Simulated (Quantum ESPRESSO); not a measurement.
# 1T-SnS2, 1 layer, rectangular cell, stepped through strain along the first axis, part 2 of 7

What law, if any, do the results for 1T-SnS2, 1 layer, rectangular cell follow against strain along the first axis?

Quantum ESPRESSO 7.5; plane-wave DFT, PBE, GBRV ultrasoft pseudopotentials.

So far. Step 2 (Variable-cell relaxation of the reference):  The last row is no step: it is a fresh SCF in the final cell with a new plane-wave basis, +9 meV from the row before.

## (3) Relaxation with pw.x, -4 %

m0.relax.in

```
&control
  prefix = 'm0.relax'
  outdir = './out'
  pseudo_dir = './pseudo'
  nstep = 40
  forc_conv_thr = 0.0003
  calculation = 'relax'
  tstress = .true.
/
&system
  ibrav = 0
  nat = 6
  ntyp = 2
  ecutwfc = 50
  ecutrho = 250
  occupations = 'smearing'
  smearing = 'fd'
  degauss = 0.002
/
&electrons
  conv_thr = 1e-09
  mixing_beta = 0.4
  electron_maxstep = 120
  mixing_mode = 'plain'
/
&ions
/
ATOMIC_SPECIES
  S   32.0600  s_pbe_v1.4.uspp.F.UPF
  Sn  118.7100  sn_pbe_v1.4.uspp.F.UPF
CELL_PARAMETERS angstrom
  3.53191386336000 0.00000000000000 0.00000000000000
  0.00000000000000 6.37218144800000 0.00000000000000
  0.00000000000000 0.00000000000000 16.81516684300000
ATOMIC_POSITIONS crystal
  S   0.500000000000 0.166717881100 0.411624901900
  S   0.000000000100 0.666717886100 0.411624856900
  Sn  0.000000000000 0.000000000000 0.500000000000
  Sn  0.500000000000 0.500000000000 0.500000000000
  S   0.000000000000 0.333282113900 0.588375143100
  S   0.500000000000 0.833282118900 0.588375098100
K_POINTS automatic
  8 4 1 0 0 0
```

The run is started by

```console
> OMP_NUM_THREADS=1 mpirun -n 4 pw.x -nk 2 -in m0.relax.in > m0.relax.out
```

What it wrote:

```text
[banner, memory and clock lines left out]
Program PWSCF v.7.5 starts
[citation notice left out]

[...]
Message from routine setup:
[...]
bravais-lattice index     =            0
     lattice parameter (alat)  =       6.6743  a.u.
     unit-cell volume          =    2553.8537 (a.u.)^3
     number of atoms/cell      =            6
     number of atomic types    =            2
     number of electrons       =        52.00
     number of Kohn-Sham states=           31
     kinetic-energy cutoff     =      50.0000  Ry
     charge density cutoff     =     250.0000  Ry
     scf convergence threshold =      1.0E-09
     mixing beta               =       0.4000
     number of iterations used =            8  plain     mixing
     energy convergence thresh.=      1.0E-04
     force convergence thresh. =      3.0E-04
     Exchange-correlation=  SLA  PW   PBX  PBC
                           (   1   4   3   4   0   0   0)
     nstep                     =           40

[...]
PseudoPot. # 1 for S  read from file:
     ./pseudo/s_pbe_v1.4.uspp.F.UPF
     Pseudo is Ultrasoft + core correction, Zval =  6.0
     Generated by new atomic code, or converted to UPF format
     Using radial grid of  907 points,  6 beta functions with:
                l(1) =   0
                l(2) =   0
                l(3) =   1
                l(4) =   1
                l(5) =   2
                l(6) =   2
     Q(r) pseudized with  8 coefficients,  rinner =    1.300   1.300   1.300
                                                       1.300   1.300

     PseudoPot. # 2 for Sn read from file:
     ./pseudo/sn_pbe_v1.4.uspp.F.UPF
     Pseudo is Ultrasoft + core correction, Zval = 14.0
     Generated by new atomic code, or converted to UPF format
     Using radial grid of  891 points,  6 beta functions with:
                l(1) =   0
                l(2) =   0
                l(3) =   1
                l(4) =   1
                l(5) =   2
                l(6) =   2
     Q(r) pseudized with  8 coefficients,  rinner =    1.350   1.350   1.350
                                                       1.350   1.350

     atomic species   valence    mass     pseudopotential
     S                 6.00    32.06000     S ( 1.00)
     Sn               14.00   118.71000     Sn( 1.00)

      4 Sym. Ops., with inversion, found

[...]
number of k points=    15  Fermi-Dirac smearing, width (Ry)=  0.0020
[...]
Dense  grid:   170519 G-vectors     FFT dimensions: (  36,  64, 160)

     Smooth grid:   121807 G-vectors     FFT dimensions: (  32,  60, 144)

     Check: negative core charge=   -0.000001

     Initial potential from superposition of free atoms

     starting charge      49.9998, renormalised to      52.0000

     negative rho (up, down):  2.591E-04 0.000E+00
     Starting wfcs are   34 randomized atomic wfcs

     per-process dynamical memory:    96.1 Mb

     Self-consistent Calculation

     iteration #  1     ecut=    50.00 Ry     beta= 0.40
     Davidson diagonalization with overlap
     ethr =  1.00E-02,  avg # of iterations =  3.0

     negative rho (up, down):  1.094E-04 0.000E+00

     total energy              =    -414.81177768 Ry
     estimated scf accuracy    <       1.06283684 Ry

     iteration #  2     ecut=    50.00 Ry     beta= 0.40
[...]
negative rho (up, down):  2.092E-04 0.000E+00

[...]
total energy              =    -415.01336257 Ry
     estimated scf accuracy    <       0.16098799 Ry

     iteration #  3     ecut=    50.00 Ry     beta= 0.40
[...]
negative rho (up, down):  3.188E-04 0.000E+00

[...]
total energy              =    -415.03305874 Ry
     estimated scf accuracy    <       0.01807011 Ry

     iteration #  4     ecut=    50.00 Ry     beta= 0.40
[...]
negative rho (up, down):  3.992E-04 0.000E+00

[...]
total energy              =    -415.03594034 Ry
     estimated scf accuracy    <       0.00443216 Ry

     iteration #  5     ecut=    50.00 Ry     beta= 0.40
[...]
negative rho (up, down):  4.284E-04 0.000E+00

[...]
total energy              =    -415.03663996 Ry
     estimated scf accuracy    <       0.00256838 Ry

     iteration #  6     ecut=    50.00 Ry     beta= 0.40
[...]
negative rho (up, down):  4.443E-04 0.000E+00

[...]
total energy              =    -415.03697551 Ry
     estimated scf accuracy    <       0.00010573 Ry

[...]
iteration # 11     ecut=    50.00 Ry     beta= 0.40
[...]
negative rho (up, down):  4.546E-04 0.000E+00

[...]
total energy              =    -415.03706266 Ry
     estimated scf accuracy    <       0.00000013 Ry

     iteration # 12     ecut=    50.00 Ry     beta= 0.40
[...]
negative rho (up, down):  4.550E-04 0.000E+00

[...]
total energy              =    -415.03706271 Ry
     estimated scf accuracy    <       0.00000002 Ry

     iteration # 13     ecut=    50.00 Ry     beta= 0.40
[...]
negative rho (up, down):  4.552E-04 0.000E+00

[...]
total energy              =    -415.03706271 Ry
     estimated scf accuracy    <          4.2E-09 Ry

     iteration # 14     ecut=    50.00 Ry     beta= 0.40
[...]
negative rho (up, down):  4.555E-04 0.000E+00

[...]
End of self-consistent calculation

          k = 0.0000 0.0000 0.0000 ( 15311 PWs)   bands (ev):

   -22.9273 -22.8527 -22.8280 -22.7988 -22.7930 -22.7863 -22.7641 -22.7538
   -22.7346 -22.7248 -15.6897 -13.8722 -13.7903 -13.2568  -8.8432  -7.0578
    -6.5367  -4.2409  -3.9936  -3.0601  -2.6259  -2.4958  -2.3370  -2.1638
    -2.0831  -1.9292  -0.1830   0.6710   1.9296   3.0950   3.4518

          k = 0.0000 0.1386 0.0000 ( 15285 PWs)   bands (ev):

   -22.9154 -22.8620 -22.8184 -22.7937 -22.7934 -22.7778 -22.7641 -22.7612
   -22.7437 -22.7336 -15.5164 -14.3026 -13.7465 -13.2000  -8.3819  -7.0994
    -6.1459  -4.2817  -3.8222  -3.7384  -2.9512  -2.7330  -2.7291  -2.6081
    -2.0290  -1.8494   0.1061   1.1540   2.8531   3.1896   3.1945

[...]
the Fermi energy is    -1.2092 ev

!    total energy              =    -415.03706272 Ry
[...]
number of scf cycles    =   1
     number of bfgs steps    =   0

     energy             new  =    -415.0370627163 Ry

     new trust radius        =       0.0115275428 bohr
     new conv_thr            =       0.0000000010 Ry

ATOMIC_POSITIONS (crystal)
S                0.5000000000        0.1668524230        0.4112657281
S                0.0000000001        0.6668524332        0.4112656932
Sn               0.0000000000        0.0000000000        0.5000000000
Sn               0.5000000000        0.5000000000        0.5000000000
S                0.0000000000        0.3331475668        0.5887343068
S                0.5000000000        0.8331475770        0.5887342719

[...]
NEW-OLD atomic charge density approx. for the potential

     Check: negative core charge=   -0.000001

     negative rho (up, down):  4.543E-04 0.000E+00

     per-process dynamical memory:   102.4 Mb

[...]
!    total energy              =    -415.03752988 Ry
[...]
Total force =     0.017494     Total SCF correction =     0.000005
[...]
number of bfgs steps    =   1
[...]
energy             new  =    -415.0375298838 Ry
[...]
new trust radius        =       0.0126802971 bohr
[...]
!    total energy              =    -415.03789680 Ry
[...]
Total force =     0.011466     Total SCF correction =     0.000003
[...]
number of bfgs steps    =   2
[...]
energy             new  =    -415.0378967962 Ry
[...]
new trust radius        =       0.0190204457 bohr
[...]
!    total energy              =    -415.03816401 Ry
[...]
Total force =     0.002772     Total SCF correction =     0.000001
[...]
number of bfgs steps    =   3
[...]
energy             new  =    -415.0381640064 Ry
[...]
new trust radius        =       0.0056887970 bohr
[...]
!    total energy              =    -415.03818016 Ry
[...]
Total force =     0.001072     Total SCF correction =     0.000010
[...]
number of bfgs steps    =   4
[...]
energy             new  =    -415.0381801589 Ry
[...]
new trust radius        =       0.0006919687 bohr
[...]
!    total energy              =    -415.03818135 Ry
[...]
Total force =     0.000989     Total SCF correction =     0.000003
[...]
number of bfgs steps    =   5
[...]
energy             new  =    -415.0381813542 Ry
[...]
WARNING: bfgs curvature condition failed, Theta= 0.950
     new trust radius        =       0.0007611656 bohr
[...]
!    total energy              =    -415.03818268 Ry
[...]
Total force =     0.000874     Total SCF correction =     0.000000
[...]
number of bfgs steps    =   6
[...]
energy             new  =    -415.0381826811 Ry
[...]
new trust radius        =       0.0011417483 bohr
[...]
!    total energy              =    -415.03818438 Ry
[...]
Total force =     0.000680     Total SCF correction =     0.000001
[...]
number of bfgs steps    =   7
[...]
energy             new  =    -415.0381843799 Ry
[...]
new trust radius        =       0.0017126225 bohr
[...]
Self-consistent Calculation

     iteration #  1     ecut=    50.00 Ry     beta= 0.40
     Davidson diagonalization with overlap
     ethr =  1.00E-06,  avg # of iterations =  2.0

     Threshold (ethr) on eigenvalues was too large:
     Diagonalizing with lowered threshold

     Davidson diagonalization with overlap
     ethr =  1.24E-09,  avg # of iterations =  7.0

     negative rho (up, down):  4.500E-04 0.000E+00

     total energy              =    -415.03818612 Ry
     estimated scf accuracy    <       0.00000040 Ry

[...]
iteration #  7     ecut=    50.00 Ry     beta= 0.40
[...]
negative rho (up, down):  4.500E-04 0.000E+00

[...]
End of self-consistent calculation

          k = 0.0000 0.0000 0.0000 ( 15311 PWs)   bands (ev):

   -22.9067 -22.8377 -22.8128 -22.7857 -22.7746 -22.7703 -22.7494 -22.7392
   -22.7241 -22.7103 -15.5796 -13.8429 -13.7178 -13.1939  -8.8024  -7.1274
    -6.4682  -4.2668  -3.8672  -3.0971  -2.6388  -2.4461  -2.2369  -2.0979
    -2.0509  -1.8646  -0.2315   0.6296   2.0005   3.0744   3.5104

          k = 0.0000 0.1386 0.0000 ( 15285 PWs)   bands (ev):

   -22.8956 -22.8462 -22.8028 -22.7804 -22.7750 -22.7621 -22.7499 -22.7469
   -22.7330 -22.7190 -15.4077 -14.2118 -13.7175 -13.1582  -8.3488  -7.1602
    -6.0806  -4.2972  -3.6978  -3.6589  -2.9924  -2.6875  -2.6259  -2.6248
    -1.9946  -1.7948   0.0625   1.1078   2.9054   3.1607   3.2138

[...]
the Fermi energy is    -1.1072 ev

!    total energy              =    -415.03818613 Ry
     estimated scf accuracy    <          2.2E-12 Ry
     smearing contrib. (-TS)   =      -0.00000000 Ry
     internal energy E=F+TS    =    -415.03818613 Ry

     The total energy is F=E-TS. E is the sum of the following terms:
     one-electron contribution =   -1411.44040542 Ry
     hartree contribution      =     719.86232438 Ry
     xc contribution           =    -119.95811168 Ry
     ewald contribution        =     396.49800658 Ry

     convergence has been achieved in   7 iterations

     negative rho (up, down):  4.500E-04 0.000E+00

     Forces acting on atoms (cartesian axes, Ry/au):

     atom    1 type  1   force =     0.00000000    0.00017056    0.00008187
     atom    2 type  1   force =     0.00000000    0.00017052    0.00008176
     atom    3 type  2   force =     0.00000000    0.00000000    0.00000000
     atom    4 type  2   force =     0.00000000    0.00000000    0.00000000
     atom    5 type  1   force =     0.00000000   -0.00017052   -0.00008176
     atom    6 type  1   force =    -0.00000000   -0.00017056   -0.00008187

     Total force =     0.000378     Total SCF correction =     0.000002

     Computing stress (Cartesian axis) and pressure

     negative rho (up, down):  4.500E-04 0.000E+00
          total   stress  (Ry/bohr**3)                   (kbar)     P=        6.92
   0.00013590   0.00000000   0.00000000           19.99        0.00        0.00
   0.00000000   0.00002842  -0.00000085            0.00        4.18       -0.13
   0.00000000  -0.00000085  -0.00002320            0.00       -0.13       -3.41

     Energy error            =      1.8E-06 Ry
     Gradient error          =      1.7E-04 Ry/Bohr

     bfgs converged in   9 scf cycles and   8 bfgs steps
     (criteria: energy <  1.0E-04 Ry, force <  3.0E-04 Ry/Bohr)

     End of BFGS Geometry Optimization

     Final energy             =    -415.0381861349 Ry

     File ./out/m0.relax.bfgs deleted, as requested
Begin final coordinates

ATOMIC_POSITIONS (crystal)
S                0.5000000000        0.1677959852        0.4101143088
S                0.0000000001        0.6677959980        0.4101143303
Sn               0.0000000000        0.0000000000        0.5000000000
Sn               0.5000000000        0.5000000000        0.5000000000
S               -0.0000000000        0.3322040020        0.5898856697
S                0.5000000000        0.8322040148        0.5898856912
End final coordinates

[...]
```

Run time: 6.6 min. Hardware: 4 MPI ranks of Arm Neoverse V1, shared host; peak memory 0.99 GiB.

The steps of the relaxation:

```
step  energy less that of the first step (eV)  largest force (eV/Å)
   1                                   0.0000                0.2964
   2                                  -0.0064                0.2249
   3                                  -0.0113                0.1474
   4                                  -0.0150                0.0356
   5                                  -0.0152                0.0138
   6                                  -0.0152                0.0127
   7                                  -0.0152                0.0112
   8                                  -0.0153                0.0087
   9                                  -0.0153                0.0049
```

The atoms that moved most (Å):

```
atom     dx      dy      dz  length
  S6  0.000  -0.007   0.025   0.026
  S1  0.000   0.007  -0.025   0.026
  S2  0.000   0.007  -0.025   0.026
  S5  0.000  -0.007   0.025   0.026
```

The relaxed structure:

```cif
data_structure
_symmetry_space_group_name_H-M 'P 1'
_symmetry_Int_Tables_number 1
_cell_length_a 3.5319
_cell_length_b 6.3722
_cell_length_c 16.8152
_cell_angle_alpha 90.000
_cell_angle_beta 90.000
_cell_angle_gamma 90.000
_cell_volume 378.44
loop_
_atom_site_label
_atom_site_type_symbol
_atom_site_fract_x
_atom_site_fract_y
_atom_site_fract_z
_atom_site_occupancy
S1 S 0.50000 0.16780 0.41011 1
S2 S 0.00000 0.66780 0.41011 1
Sn3 Sn 0.00000 0.00000 0.50000 1
Sn4 Sn 0.50000 0.50000 0.50000 1
S5 S 0.00000 0.33220 0.58989 1
S6 S 0.50000 0.83220 0.58989 1
```

The relaxation lowers the energy by 3 meV an atom.

This step gave:

- free energy: -5646.8822 eV
- Fermi energy: -1.107 eV

(Part 2 of 7 ends here.)

[Logs are printed without paths, hosts, clocks, repeated set-up lines and the standing remarks that a program may print on its own settings, such as how far it seeks lower states.]

[Hosts, paths, dates, database ids (printed as entryN), source tags and the programs' standing remarks are cut or masked in the printed files.]

[Maps of the electrostatic potential energy from the unnamed code leave out the sawtooth potential of an applied field or a dipole correction, so their vacuum need not be flat; planar profiles and work functions include it.]
